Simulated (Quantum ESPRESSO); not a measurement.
Records of electronic-structure calculations.

```
! title: LaN (invented, zincblende type): relaxation and first checks
! method: DFT PBEsol, scalar-relativistic, plane waves, PseudoDojo stringent norm-conserving pseudopotentials
! program: Quantum ESPRESSO 7.5
! settings of one run: cutoff 110 Ry, 8×8×8 k-mesh, fixed occupations, SCF threshold 1.00e-11 Ry
! cost: 4 runs, 9.2 min in all on 4 MPI ranks of Arm Neoverse N1, shared host (the runs of this entry)
! notes: The structure was built from a prototype and need not be the compound’s stable phase. The structure was built on a prototype and is not known to exist; its stability against other structures was not tested.
! volume per atom: 21.3 Å³
! gap on the k-mesh of the ground state: 1.07 eV
CELL_PARAMETERS angstrom
0.00000 2.77161 2.77161
2.77161 0.00000 2.77161
2.77161 2.77161 0.00000
ATOMIC_POSITIONS crystal
La 0.00000 0.00000 0.00000
N 0.25000 0.25000 0.25000
```

[Launcher and loader lines and one remark on files are left out of these logs.]

[Logs are printed without paths, hosts, clocks, repeated set-up lines and the standing remarks that a program may print on its own settings, such as how far it seeks lower states.]

[Hosts, paths, dates, database ids (printed as entryN), source tags and the programs' standing remarks are cut or masked in the printed files.]
